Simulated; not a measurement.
# Simulated STM of V(100)-c(2x2)-Se, hollow site, part 2 of 3

Wanted: filled- and empty-state images of V(100)-c(2x2)-Se, hollow site.

Plane-wave DFT, PBE-D3(BJ), built-in PAW (the session's first sound run).

So far. Step 2 (Relaxing the slab): The work function of the upper face is 4.23 eV.

## (3) Band densities for the images

This step: plane-wave DFT, PBE-D3(BJ), built-in PAW; Tersoff-Hamann images.

In the Tersoff-Hamann model the current follows the density of the states between the Fermi level and the bias, at the tip's place. That density is a faint tail, so the mesh is dense, empty bands are added and converged tightly, and narrow windows give the spectrum.

Contents of input.yaml:

```yaml
crystal:
  lattice:
    - [4.2709249584, 0.0, 0.0]
    - [0.0, 4.2709249584, 0.0]
    - [0.0, 0.0, 24.8262855315]
  atoms:
    - { symbol: V, position: [0.0, 0.0, 0.3423790478] }
    - { symbol: V, position: [0.5, 0.5, 0.3423790478] }
    - { symbol: V, position: [0.0, 0.5, 0.4032016786] }
    - { symbol: V, position: [0.5, 0.0, 0.4032016786] }
    - { symbol: V, position: [0.0, 0.0, 0.461089544] }
    - { symbol: V, position: [0.5, 0.5, 0.461089544] }
    - { symbol: V, position: [0.0, 0.5, 0.5212750456] }
    - { symbol: V, position: [0.5, 0.0, 0.519170405] }
    - { symbol: V, position: [0.0, 0.0, 0.5744038173] }
    - { symbol: V, position: [0.5, 0.5, 0.5744038173] }
    - { symbol: Se, position: [0.5, 0.0, 0.6272754476] }
kpoints:
  mp_grid: { grid: [14, 14, 1] }
hamiltonian:
  xc: pbe
  dispersion: d3bj
scf:
  occupations: { method: fermi_dirac, width: 0.05 }
  convergence: { dr2_threshold: 1.0e-09 }
  n_extra_bands: 23
efield:
  axis: 3
  dipole_correction: true
  ramp_position: 0.97
  ramp_width: 0.06
output:
  band_densities:
    - { e_range: [-0.1, 0] }
    - { e_range: [-0.5, 0] }
    - { e_range: [-1.0, 0] }
    - { e_range: [0, 0.1] }
    - { e_range: [0, 0.5] }
    - { e_range: [0, 1.0] }
    - { e_range: [-2.0, -1.8] }
    - { e_range: [-1.8, -1.6] }
    - { e_range: [-1.6, -1.4] }
    - { e_range: [-1.4, -1.2] }
    - { e_range: [-1.2, -1.0] }
    - { e_range: [-1.0, -0.8] }
    - { e_range: [-0.8, -0.6] }
    - { e_range: [-0.6, -0.4] }
    - { e_range: [-0.4, -0.2] }
    - { e_range: [-0.2, 0.0] }
    - { e_range: [0.0, 0.2] }
    - { e_range: [0.2, 0.4] }
    - { e_range: [0.4, 0.6] }
    - { e_range: [0.6, 0.8] }
    - { e_range: [0.8, 1.0] }
    - { e_range: [1.0, 1.2] }
    - { e_range: [1.2, 1.4] }
    - { e_range: [1.4, 1.6] }
    - { e_range: [1.6, 1.8] }
    - { e_range: [1.8, 2.0] }
  band_residual_tolerance: 0.0001
  dos: { projected: true, e_range: [-5, 4] }
  write_potential: true
  write_density: true
  volumetric_format: npy
```

On the command line:

```bash
$ dft run input.yaml --threads 4 --pin off --max-ram 6144MiB --backend cpu --events-out ev --progress --plain --runs-dir out
```

Numbers of over 12 decimals in the logs are rounded to 6 here.

The program printed:

```text
[...]
Crystal: 11 atoms, lattice volume = 452.851 Å³
Basis set: ecut = 420 eV, 8827 PW (Γ)
Bands: 96, of which v1, the nominal top of the filled ones, is band 73 counted from 1 (72 counted from 0)
Symmetry: 8 space group operations
[...]
k-points: 36 of 196
[...]
SCF iter   1: F=—  HF=-34596.446106 eV  |F-HF|=—  |Δ(HF+E_count)|=         —  Δρ=1.89e-2  dr2=1.09e1  ethr=1.77e-3  p=-0.026 e·Å  D=-1.03e-2 V/Å  ΔV_dip=0.25 eV  dr2_dipole=2.67e0  V_vac-E_F(+/−)=4.12/3.86 eV  ⟨swp⟩=8.4  Hψ=14531  notcnv=0  defer=44
[...]
SCF iter  13: F=-34596.283777 eV  HF=-34596.283777 eV  |F-HF|=7.28e-12  |Δ(HF+E_count)|=  6.98e-10  Δρ=1.26e-7  dr2=9.40e-11  ethr=1.00e-12  p=-0.036 e·Å  D=-1.43e-2 V/Å  ΔV_dip=0.36 eV  dr2_dipole=7.80e-12  V_vac-E_F(+/−)=4.23/3.87 eV  ⟨swp⟩=15.2  Hψ=11907  notcnv=0
SCF 1 converged in 13 iterations: F = -34596.283777 eV  dr2 = 9.40e-11
[...]
NSCF: frozen V_eff on 30 k-points
efield: sawtooth ramp at fractional position 0.9700 (kept from the solve that this one continues, or follows in the run), width 0.0600; the density the first Hamiltonian is built on has a dipole p = -0.036 e·Å; the dipole correction subtracts the counter field D = -1.43e-2 V/Å, which shifts the + side's vacuum level by +0.36 eV against the − side's; the planar-averaged density in the ramp window peaks in size at 1.8e-6 e/Å³
[...]
SCF converged after 13 iterations
Free energy (F): -34596.283777 eV
[...]
Internal energy: -34596.174778 eV  (E = F + TS)
E sigma→0 (E₀):  -34596.229278 eV
Entropy (-TS):   -0.108999 eV (-9.909 meV/atom)
Fermi energy:    2.919960 eV
Dipole field:    D = -0.014349 V/Å  (p = -0.035911 e·Å, saw-weighted, corrected)
Work function:   Φ+ = 4.2287 eV   Φ− = 3.8725 eV
[...]
--- Band table (eV; the first three rows and the last of 36) ---
  k-point 0: bands = [... 69 lower, 2.9205, 3.0762, 3.1729, 3.1729, 3.2751, 3.2751, 3.5692, 3.5692, ... 19 higher]
  k-point 1: bands = [... 69 lower, 2.8976, 3.0090, 3.1651, 3.1916, 3.2276, 3.2447, 3.4314, 3.4420, ... 19 higher]
  k-point 2: bands = [... 69 lower, 2.7938, 2.8644, 3.0511, 3.0739, 3.1835, 3.2880, 3.3571, 3.3782, ... 19 higher]
  k-point 35: bands = [... 69 lower, 2.5454, 2.5962, 2.5962, 2.9281, 2.9281, 3.1313, 3.3188, 3.5271, ... 19 higher]
--- Band densities, each state counted as filled ---
  window                                       electrons  max residual (eV)  cut levels
  e_range: [-0.1, 0]                            1.255102             4.0e-6           0
  e_range: [-0.5, 0]                            7.602041             4.0e-6           0
  e_range: [-1, 0]                             17.122449             4.0e-6           0
  e_range: [0, 0.1]                             1.285714             1.5e-5           0
  e_range: [0, 0.5]                             8.520408             2.4e-5           0
  e_range: [0, 1]                              14.683673             4.8e-5           0
  e_range: [-2, -1.8]                           2.010204             3.0e-6           0
  e_range: [-1.8, -1.6]                         1.632653             2.6e-6           0
  e_range: [-1.6, -1.4]                         4.357143             2.9e-6           0
  e_range: [-1.4, -1.2]                         2.938776             2.9e-6           0
  e_range: [-1.2, -1]                           4.357143             2.9e-6           0
  e_range: [-1, -0.8]                           4.897959             3.0e-6           0
  e_range: [-0.8, -0.6]                         2.918367             2.9e-6           0
  e_range: [-0.6, -0.4]                         3.326531             2.8e-6           0
  e_range: [-0.4, -0.2]                         3.785714             3.0e-6           0
  e_range: [-0.2, 0]                            2.193878             4.0e-6           0
  e_range: [0, 0.2]                             2.704082             2.0e-5           0
  e_range: [0.2, 0.4]                           3.693878             2.4e-5           0
  e_range: [0.4, 0.6]                           3.081633             4.7e-5           0
  e_range: [0.6, 0.8]                           2.530612             4.7e-5           0
  e_range: [0.8, 1]                             2.673469             4.8e-5           0
  e_range: [1, 1.2]                             2.275510             4.3e-5           0
  e_range: [1.2, 1.4]                           3.091837             3.4e-5           0
  e_range: [1.4, 1.6]                           3.091837             3.4e-5           0
  e_range: [1.6, 1.8]                           2.806122             3.5e-5           0
  e_range: [1.8, 2]                             2.734694             8.8e-6           0
```

It took 2.3 min on 4 threads of Arm Neoverse V1, shared host; peak memory 2.2 GiB.

The column dr2 measures how far the density is from self-consistency, as an energy; F and HF (Harris–Foulkes) agree once it is small.

Numbers from this step:

```yaml
energy_at_zero_smearing: -34596.2293 eV
work_function_upper_face: 4.229 eV
work_function_lower_face: 3.872 eV
dipole_along_the_normal: -0.03591 e·Å
decay_constant_at_minus_0p1_v: 1.284 Å⁻¹
decay_constant_at_minus_0p5_v: 1.315 Å⁻¹
decay_constant_at_minus_1_v: 1.350 Å⁻¹
decay_constant_at_plus_0p1_v: 1.290 Å⁻¹
decay_constant_at_plus_0p5_v: 1.193 Å⁻¹
decay_constant_at_plus_1_v: 1.115 Å⁻¹
step_between_the_vacuum_levels: 0.3562 eV
```

Tip height over the top atom over a1 and a2. Constant current at the density 1.491e-05 e/Å^3, sample bias +0.5 V.

Values in Å, 12 rows by 16 columns, each cell a mean:
```
2.87 2.91 2.98 3.07 3.16 3.23 3.28 3.31 3.31 3.30 3.26 3.20 3.12 3.03 2.94 2.89
2.83 2.87 2.94 3.02 3.11 3.18 3.23 3.26 3.27 3.25 3.21 3.15 3.07 2.98 2.90 2.84
2.75 2.79 2.85 2.94 3.02 3.09 3.14 3.17 3.18 3.16 3.12 3.06 2.98 2.90 2.82 2.76
2.66 2.69 2.76 2.83 2.91 2.98 3.03 3.06 3.07 3.05 3.01 2.95 2.88 2.80 2.72 2.67
2.57 2.60 2.66 2.73 2.80 2.87 2.92 2.94 2.95 2.93 2.90 2.84 2.77 2.70 2.63 2.58
2.52 2.55 2.61 2.68 2.75 2.81 2.85 2.88 2.89 2.87 2.83 2.78 2.71 2.64 2.58 2.53
2.53 2.56 2.62 2.69 2.76 2.83 2.87 2.90 2.91 2.89 2.85 2.80 2.73 2.66 2.59 2.54
2.60 2.63 2.69 2.77 2.84 2.91 2.96 2.99 2.99 2.98 2.94 2.88 2.81 2.73 2.66 2.61
2.70 2.73 2.80 2.88 2.96 3.03 3.08 3.11 3.12 3.10 3.06 3.00 2.92 2.84 2.76 2.71
2.78 2.82 2.89 2.97 3.06 3.13 3.18 3.21 3.22 3.20 3.16 3.10 3.02 2.93 2.85 2.80
2.85 2.89 2.96 3.05 3.13 3.20 3.25 3.28 3.29 3.27 3.23 3.17 3.09 3.01 2.92 2.86
2.88 2.92 2.99 3.08 3.16 3.23 3.29 3.31 3.32 3.30 3.26 3.20 3.13 3.04 2.95 2.89
```
Columns: a1 from 0 to 0.967; rows upwards: a2 from 0 to 0.967.

Tip height over the top atom over a1 and a2. Constant current at the density 4.051e-07 e/Å^3, sample bias +0.5 V.

Ten even steps from '_' (4.18 Å) to '@' (4.71 Å), each cell a mean:
```
++++++++****####%%%%@@@@@@@@@@@@@@@@@@@@@@%%%%####****++++++
++++++++****####%%%%%%@@@@@@@@@@@@@@@@@@%%%%%%####****++++++
====++++++****####%%%%%%@@@@@@@@@@@@@@%%%%%%####****++++++==
========++++****####%%%%%%%%%%%%%%%%%%%%%%####****++++======
------====++++****######%%%%%%%%%%%%%%######****++++====----
::::------====++******##################******++====------::
::::::::----====++++********######********++++====----::::::
......::::----====++++++**************++++++====----::::....
______....::::--======++++++++++++++++++======--::::....____
________....::----======++++++++++++++======----::....______
________....::::----====++++++++++++++====----::::....______
________....::----======++++++++++++++======----::....______
______....::::----====++++++++++++++++++====----::::....____
........::::----====++++++**********++++++====----::::......
..::::::----====++++**********##**********++++====----::::::
::::::----====++++****##################****++++====----::::
------======++******######%%%%%%%%%%######******++======----
========++++****######%%%%%%%%%%%%%%%%%%######****++++======
======++++****####%%%%%%%%@@@@@@@@@@%%%%%%%%####****++++====
++++++++****######%%%%@@@@@@@@@@@@@@@@@@%%%%######****++++++
++++++++****####%%%%@@@@@@@@@@@@@@@@@@@@@@%%%%####****++++++
++++++++****####%%%%@@@@@@@@@@@@@@@@@@@@@@%%%%####****++++++
```
Columns: a1 from 0 to 0.967; rows upwards: a2 from 0 to 0.967.

Tip height over the top atom over a1 and a2. Constant current at the density 9.039e-05 e/Å^3, sample bias +1 V.

Ten even steps from '_' (2.13 Å) to '@' (3.39 Å), each cell a mean:
```
++++++****####%%%%%%@@@@@@@@@@@@@@@@@@@@@@%%%%%%####****++++
++++++++****####%%%%@@@@@@@@@@@@@@@@@@@@@@%%%%####****++++++
==++++++****####%%%%%%@@@@@@@@@@@@@@@@@@%%%%%%####****++++++
======++++****####%%%%%%%%@@@@@@@@@@%%%%%%%%####****++++====
----====++++****######%%%%%%%%%%%%%%%%%%######****++++====--
--------====++******######%%%%%%%%%%######******++====------
::::::----====++++******##############******++++====----::::
......::::--====++++++******************++++++====--::::....
____....::::----====++++++**********++++++====----::::....__
______....::::----====++++++++++++++++++====----::::....____
________....::----======++++++++++++++======----::....______
________..::::----====++++++++++++++++++====----::::..______
______....::----====++++++++******++++++++====----::....____
......::::----====++++******************++++====----::::....
::::::::--====++++******##############******++++====--::::::
::::----====++++****######################****++++====----::
----======++****######%%%%%%%%%%%%%%%%%%######****++======--
======++++****######%%%%%%%%@@@@@@%%%%%%%%######****++++====
====++++****######%%%%%%@@@@@@@@@@@@@@%%%%%%######****++++==
++++++++****####%%%%@@@@@@@@@@@@@@@@@@@@@@%%%%####****++++++
++++++****####%%%%%%@@@@@@@@@@@@@@@@@@@@@@%%%%%%####****++++
++++++****####%%%%%%@@@@@@@@@@@@@@@@@@@@@@%%%%%%####****++++
```
Columns: a1 from 0 to 0.967; rows upwards: a2 from 0 to 0.967.

Tip height over the top atom over a1 and a2. Constant current at the density 2.362e-05 e/Å^3, sample bias -1 V.

Values in Å, 12 rows by 16 columns, each cell a mean:
```
2.81 2.86 2.95 3.05 3.14 3.22 3.27 3.30 3.31 3.29 3.25 3.19 3.10 3.00 2.90 2.83
2.79 2.83 2.91 3.01 3.10 3.17 3.22 3.25 3.26 3.24 3.20 3.14 3.06 2.97 2.87 2.81
2.76 2.79 2.86 2.94 3.02 3.08 3.13 3.16 3.17 3.15 3.11 3.05 2.98 2.90 2.82 2.77
2.73 2.75 2.80 2.85 2.92 2.97 3.01 3.04 3.04 3.03 3.00 2.95 2.89 2.83 2.77 2.74
2.70 2.71 2.74 2.77 2.81 2.85 2.88 2.90 2.90 2.89 2.87 2.83 2.80 2.76 2.73 2.71
2.69 2.70 2.71 2.74 2.76 2.78 2.80 2.82 2.82 2.81 2.80 2.77 2.75 2.72 2.70 2.69
2.69 2.70 2.72 2.75 2.78 2.80 2.83 2.84 2.84 2.84 2.82 2.79 2.76 2.73 2.71 2.70
2.71 2.73 2.76 2.80 2.85 2.89 2.93 2.95 2.96 2.94 2.91 2.87 2.83 2.78 2.74 2.72
2.74 2.77 2.82 2.89 2.96 3.02 3.07 3.09 3.10 3.08 3.05 2.99 2.93 2.86 2.79 2.75
2.77 2.81 2.88 2.97 3.05 3.12 3.17 3.20 3.21 3.19 3.15 3.09 3.01 2.93 2.84 2.79
2.80 2.84 2.93 3.03 3.12 3.20 3.25 3.28 3.29 3.27 3.23 3.16 3.08 2.98 2.89 2.82
2.81 2.86 2.95 3.06 3.15 3.23 3.28 3.31 3.32 3.30 3.26 3.20 3.11 3.01 2.91 2.83
```
Columns: a1 from 0 to 0.967; rows upwards: a2 from 0 to 0.967.

Density over a1 and a2. Constant height 4.5 Å over the top atom, sample bias -1 V.

Ten even steps from '_' (2.25 × 1e-7 e/Å³) to '@' (7.59 × 1e-7 e/Å³), each cell a mean:
```
....::::----==++****##%%@@@@@@@@@@@@@@%%##****++==----::::..
....::::::--==++++**##%%%%@@@@@@@@@@%%%%##**++++==--::::::..
......::::----==++****####%%%%%%%%%%####****++==----::::....
........::::--====++++****##########****++++====--::::......
..........::::--====++++**************++++====--::::........
____........::::----======++++++++++======----::::........__
________......::::::------==========------::::::......______
__________........::::::--------------::::::........________
______________........::::::::::::::::::........____________
________________..........::::::::::..........______________
________________..............................______________
________________............::::::............______________
______________........::::::::::::::::::........____________
____________......::::::::::------::::::::::......__________
________......::::::--------======--------::::::......______
______......::::------======++++++======------::::......____
..........::::----====++++++******++++++====----::::........
........::::----==++++****##########****++++==----::::......
......::::----==++++**####%%%%%%%%%%####**++++==----::::....
....::::::--====++**####%%%%@@@@@@%%%%####**++====--::::::..
....::::----==++****##%%%%@@@@@@@@@@%%%%##****++==----::::..
....::::----==++**####%%@@@@@@@@@@@@@@%%####**++==----::::..
```
Columns: a1 from 0 to 0.967; rows upwards: a2 from 0 to 0.967.

Table of local density of states 4 A over the top atom by energy, zero at the Fermi level; values in e/(Å³ eV):

```csv
energy (eV),mean over the cell,over Se (atom 11),over V (atom 9)
-1.90,5.3e-7,8.0e-7,4.8e-7
-1.70,3.6e-7,7.3e-7,2.5e-7
-1.50,2.0e-6,1.8e-6,2.4e-6
-1.30,8.7e-7,1.3e-6,7.2e-7
-1.10,1.5e-6,1.5e-6,1.6e-6
-0.90,2.0e-6,4.0e-6,1.5e-6
-0.70,1.3e-6,3.0e-6,8.7e-7
-0.50,1.4e-6,3.2e-6,8.9e-7
-0.30,2.0e-6,3.9e-6,1.6e-6
-0.10,1.1e-6,2.0e-6,1.0e-6
-0.05,1.5e-6,2.9e-6,1.4e-6
0.05,1.8e-6,1.9e-6,2.2e-6
0.10,1.5e-6,1.8e-6,1.7e-6
0.30,2.0e-6,4.6e-6,1.6e-6
0.50,6.2e-6,1.4e-5,4.8e-6
0.70,9.0e-6,2.2e-5,6.8e-6
0.90,2.8e-5,5.4e-5,2.4e-5
1.10,3.1e-5,6.2e-5,2.6e-5
1.30,2.4e-5,4.5e-5,2.1e-5
1.50,1.1e-5,2.1e-5,9.1e-6
1.70,1.3e-5,2.5e-5,1.2e-5
1.90,1.4e-5,2.2e-5,1.3e-5
```

States from 0 to 0.5 eV. Planar mean of the window's density against height over the top atom:

```csv
height over the top atom (Å),planar mean of the window's density (e/Å³)
1.50,6.0e-4
1.75,3.3e-4
2.00,1.8e-4
2.25,9.5e-5
2.50,5.1e-5
2.75,2.8e-5
3.00,1.5e-5
3.25,8.1e-6
3.50,4.4e-6
3.75,2.4e-6
4.00,1.3e-6
4.25,7.3e-7
4.50,4.1e-7
4.75,2.3e-7
5.00,1.3e-7
5.25,7.1e-8
5.50,4.0e-8
5.75,2.3e-8
6.00,1.3e-8
6.25,7.1e-9
6.50,3.9e-9
6.75,2.1e-9
7.00,1.1e-9
7.25,5.8e-10
```

Projected DOS per atom over height of the atomic layer and energy from the Fermi level. Layers: V2 V2 V2 V2 V2 Se from below.

Ten even steps from '0' (0.07 states/eV) to '9' (3.29 states/eV), each cell a mean:
```
387870
344430
842230
622140
512151
922140
931250
632340
644340
656540
456640
442561
232220
443210
334310
123210
011100
000000
000019
000017
000016
000015
```
Columns: height of the atomic layer (Å) from 8.5 to 15.6 (not evenly spaced); rows upwards: energy from the Fermi level (eV) from -4.97 to 2.31.

(Part 2 of 3 ends here.)

[Logs are printed without paths, hosts, clocks, repeated set-up lines and the standing remarks that a program may print on its own settings, such as how far it seeks lower states.]

[Hosts, paths, dates, database ids (printed as entryN), source tags and the programs' standing remarks are cut or masked in the printed files.]
